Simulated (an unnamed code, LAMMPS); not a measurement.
# Ionic liquid triethylsulfonium BF4- with Li salt at 350 K (168 atoms): cheaper and dearer calculations compared, part 3 of 3

One fixed geometry of ionic liquid triethylsulfonium BF4- with Li salt at 350 K (168 atoms) is solved on a ladder of settings. A setting counts as converged where the r.m.s. difference of forces stays under 1 % of the r.m.s. force.

unnamed code; Kohn-Sham DFT, PBE+D4, PAW (set soft_2), plane waves.

The cell: 36 C, 6 S, 90 H, 7 B, 28 F and 1 Li. The network of contacts between molecules at the start is that of the classical potential that made the cell. The density was typed from a rule of thumb and may lie off the real one at this temperature. The Brillouin zone is sampled at Γ only, in a cell whose shortest periodic width is 12 Å.

So far. Step 7 (Own harder PAW set (1050 eV)): Forces differ from the reference by 4.6 meV/Å r.m.s., 0.46 % of their size. It took 57 s and 12 cycles; the reference's time can't be set against it, since the two runs asked for unlike analyses. Step 8 (A repeat): Forces differ from the reference by 0 meV/Å r.m.s., 0 % of their size.

### Step 10. What the reference run shows (continued)

ELF in the ac plane at fractional y = 0.278, with atoms of H and S and C and B and F within 0.2 Å of it. It is the smooth field of the valence electrons, not physical close to the nuclei.

Ten even steps from '0' (0.01 × 1e-1) to '9' (9.98 × 1e-1), each cell a mean:
```
0599995100268867999501566520256651
0489973000024666898400111123211210
0023310002456786321000000134310000
0000000016873256312320000133210000
2100000017984268657763000000000001
0000000014887677524763000000000000
0000000001343225755431000036875100
0000000000000135787410000269998300
0000000000002575137752000258996100
1000001100003676469996004777653211
4100012210001344479995018999754566
7200013320000000036861017999635899
4000000100012321000000001454103788
0256300000157774100000010000000121
2799830000378875100000155201465200
2899830000257774211000156434677520
0355310000011231012000146556535640
0011100000024564211000489864479972
0256531000268667520000799961289982
0599951000367667520000478620025530
0145520000135776310000000000000000
0000000000000110000000121001101110
0022210000267642121002566421125751
0378862000699986788202687740267862
```
Columns run along a (12.1 Å), rows up along c (12.1 Å). Atoms in or near the plane, at fractional coordinates: H at (0.11, 0.97), H at (0.77, 0.54), H at (0.72, 0.22), H at (0.08, 0.37), S at (0.38, 0.82), C at (0.51, 0.75), C at (0.49, 0.63), H at (0.51, 0.97), H at (0.56, 0.57), B at (0.80, 0.99), B at (0.47, 0.30), F at (0.40, 0.20).

Mean Löwdin charges: B +0.88, C -0.40, F -0.39, H +0.21, Li +0.81, S +0.76 e (they miss 1.1 % of the electrons, so they add up to more than the cell's charge).

### Step 11. Distances and neighbours

These statistics describe the geometry on which the runs were made.

Density 1.24 g/cm³, 10.59 Å³ an atom.

g(r), total and by pair (bins of 0.2 Å):

```csv
r (Å),total,H-H,H-C,H-F,H-B,H-S,H-Li
1.00,2.65,0.00,11.55,0.00,0.00,0.00,0.00
1.20,1.18,0.00,5.10,0.00,0.00,0.00,0.00
1.40,0.87,0.00,0.00,0.00,0.00,0.00,0.00
1.60,0.45,0.76,0.00,0.00,0.00,0.00,0.00
1.80,1.21,3.21,0.00,0.00,0.00,0.00,0.00
2.00,0.36,0.30,1.10,0.00,0.00,0.00,0.00
2.20,1.24,0.68,3.15,0.23,0.00,0.77,0.00
2.40,0.85,1.07,0.08,0.71,0.00,6.17,0.00
2.60,1.14,1.88,0.69,1.52,0.00,1.80,0.00
2.80,0.94,0.77,0.88,1.08,0.14,3.00,0.95
3.00,0.88,1.15,0.73,0.75,1.11,3.01,0.00
3.20,0.79,0.83,0.53,1.02,1.09,0.77,0.00
3.40,0.84,0.63,0.85,1.17,1.75,0.35,0.69
3.60,0.87,0.66,1.02,0.76,1.92,0.99,0.60
3.80,0.90,0.95,0.71,0.94,1.48,1.38,0.53
4.00,1.05,1.03,1.20,1.04,1.21,0.32,0.49
4.20,0.98,0.94,1.08,1.24,0.77,0.14,0.45
4.40,1.12,1.05,1.09,1.33,1.46,0.47,0.39
4.60,1.15,1.31,0.95,1.21,0.80,0.81,1.10
4.80,1.06,1.02,1.09,1.12,1.07,0.80,1.71
5.00,1.10,1.10,1.16,0.99,1.62,0.73,1.25
5.20,1.04,1.04,0.99,1.19,1.00,0.87,1.47
5.40,0.96,0.84,0.98,0.98,0.89,1.12,0.54
5.60,1.00,0.99,0.98,0.94,1.10,0.67,1.25
5.80,1.04,0.97,1.08,0.89,1.03,0.97,0.47
6.00,1.04,1.09,0.97,1.06,0.88,1.02,1.76
```

Bonds by pair of elements; cutoffs follow the first minimum of g(r), held within bounds set by covalent radii, and pairs that aren't listed don't count as bonded:

```csv
pair A-B,cutoff (Å),bonds,mean length (Å),spread (Å),shortest (Å),B about A,A about B
H-C,1.34,90,1.09,0.031,1.02,1,2.5
C-C,1.85,18,1.51,0.033,1.43,1,1
C-S,2.21,18,1.83,0.04,1.75,0.5,3
F-B,1.72,28,1.42,0.033,1.35,1,4
F-Li,2.16,3,1.99,0.112,1.90,0.107,3
```

How many atoms have how many bonded neighbours:

```csv
element,mean,1,2,3,4
B,4,0,0,0,7
C,4,0,0,0,36
F,1.11,25,3,0,0
H,1,90,0,0,0
Li,3,0,0,1,0
S,3,0,0,6,0
```

Bond angles, per cent of each kind in bins of 5°:

```csv
angle (°),C-C-H,H-C-H,F-B-F,H-C-S,C-C-S
90–95,0.0,0.0,4.8,0.0,0.0
95–100,2.2,1.4,11.9,5.6,0.0
100–105,10.0,27.8,21.4,13.9,0.0
105–110,34.4,36.1,19.0,41.7,38.9
110–115,36.7,23.6,14.3,30.6,50.0
115–120,14.4,11.1,21.4,8.3,11.1
120–125,2.2,0.0,4.8,0.0,0.0
125–130,0.0,0.0,2.4,0.0,0.0
```

Bond angles (no mean is given where the spread exceeds 20°):

```csv
angle,count,mean (°),spread (°)
C-C-H,90,110,4.7
H-C-H,72,108,4.9
F-B-F,42,109,8.1
H-C-S,36,108,4.9
C-C-S,18,111,3.3
```

Bond length by coordination (bonds to H left out):

```csv
element,coordination,atoms,mean bond length (Å)
F,1,25,1.42
F,2,3,1.71
```

By these cutoffs all B atoms have 4, all C atoms have 4, 89 % of F atoms have 1 and all H atoms have 1 bonded neighbour. The C-C-H angle averages 110° with a spread of 5°.

Local excerpt of 10 atoms (numbers count through the whole input) about C23, which bears the longest force; x, y, z are measured from there.

```csv
atom,x,y,z,distance (Å),bonds,Löwdin charge (e),Fx,Fy,Fz (eV/Å)
C23,0.00,0.00,0.00,0.00,4,-0.44,-1.18,1.19,-4.35
H31,-0.97,-0.29,0.37,1.08,1,0.21,-0.46,0.09,0.81
H32,0.01,1.05,-0.42,1.13,1,0.20,-0.84,-0.99,0.38
H30,0.10,-0.64,-0.95,1.15,1,0.21,0.17,0.76,1.16
C24,1.18,-0.11,0.80,1.43,4,-0.34,2.49,0.28,-0.59
H33,1.51,-1.15,0.82,2.06,1,0.23,0.39,-0.51,0.37
H34,2.04,0.56,0.38,2.14,1,0.19,-1.10,-1.23,0.57
S25,0.94,0.40,2.46,2.67,3,0.82,1.79,0.08,1.05
F159,1.50,0.76,-2.52,3.03,1,-0.38,0.79,-0.15,1.32
H35,0.59,2.49,1.81,3.14,1,0.23,-0.01,0.73,-0.48
```

The column of bonds counts only the pairs H-C within 1.34 Å, C-C within 1.85 Å, C-S within 2.21 Å, F-B within 1.72 Å, F-Li within 2.16 Å; other neighbours, such as metal atoms beside each other in a compound, aren't counted, and periodic images can show an atom twice.

### Step 12. Outcome

| Quantity | Value |
| --- | --- |
| free energy per atom | -237.2196 eV/atom |
| pressure | 1.863 GPa |
| r.m.s. force component | 1 eV/Å |
| gap (highest filled to lowest empty level) | 3.598 eV |
| wall time of the 6 DFT runs | 3.9 min |

In words: No finished run tests a higher cutoff or a denser k-mesh on its own, so convergence there is open. Of the numerical variants, cutoff 200 eV (44 %) lies over 1 %. Among the changes of functional, dispersion, potentials or spin set against this reference, functional LDA (no dispersion) moves the forces most, by 253 meV/Å r.m.s. (25 %).

Between filled and empty levels lie 3.60 eV (at Γ alone); a semilocal functional tends to put such gaps too low. In a disordered cell it changes from sample to sample and from frame to frame. With the cutoffs above, all B atoms have 4, all C atoms have 4, 89 % of F atoms have 1 and all H atoms have 1 bonded neighbour.

**Limits.** The force components of 1.0 eV/Å r.m.s. come partly from thermal motion and partly from the difference between the classical potential and DFT, above all in bond lengths inside molecules. The pressure of 1.9 GPa is that of one thermal frame, in which the classical model's bond lengths enter as well as the volume, without the kinetic term and with the strain of bonds inside molecules.

Measured cost of this study's runs, whether or not they are used above (LiB7H90C36S6F28, 168 atoms), on shared hosts:

| program | run | level | k-mesh | cutoff | hardware | wall time |
| --- | --- | --- | --- | --- | --- | --- |
| unnamed code | SCF and DOS | PBE+D4 | 1×1×1 | 420 eV | 8 threads of Intel Xeon Platinum 8259CL at 2.50GHz (Skylake/Cascade Lake) | 22 s |
| unnamed code | SCF and DOS | LDA | 1×1×1 | 420 eV | 8 threads of Intel Xeon Platinum 8259CL at 2.50GHz (Skylake/Cascade Lake) | 14 s |
| unnamed code | SCF and DOS | r2SCAN+rVV10 | 1×1×1 | 500 eV | 8 threads of Intel Xeon Platinum 8259CL at 2.50GHz (Skylake/Cascade Lake) | 1.9 min |
| unnamed code | SCF and DOS (altered settings) | PBE+D4 | 1×1×1 | 200 eV | 8 threads of Intel Xeon Platinum 8259CL at 2.50GHz (Skylake/Cascade Lake) | 8.4 s |
| unnamed code | SCF and DOS | PBE+D4 | 1×1×1 | 1050 eV | 8 threads of Intel Xeon Platinum 8259CL at 2.50GHz (Skylake/Cascade Lake) | 57 s |
| unnamed code | SCF and DOS (altered settings) | PBE+D4 | 1×1×1 | 420 eV | 8 threads of Intel Xeon Platinum 8259CL at 2.50GHz (Skylake/Cascade Lake) | 15 s |

[Logs are printed without paths, hosts, clocks, repeated set-up lines and the standing remarks that a program may print on its own settings, such as how far it seeks lower states.]

[Hosts, paths, dates, database ids (printed as entryN), source tags and the programs' standing remarks are cut or masked in the printed files.]
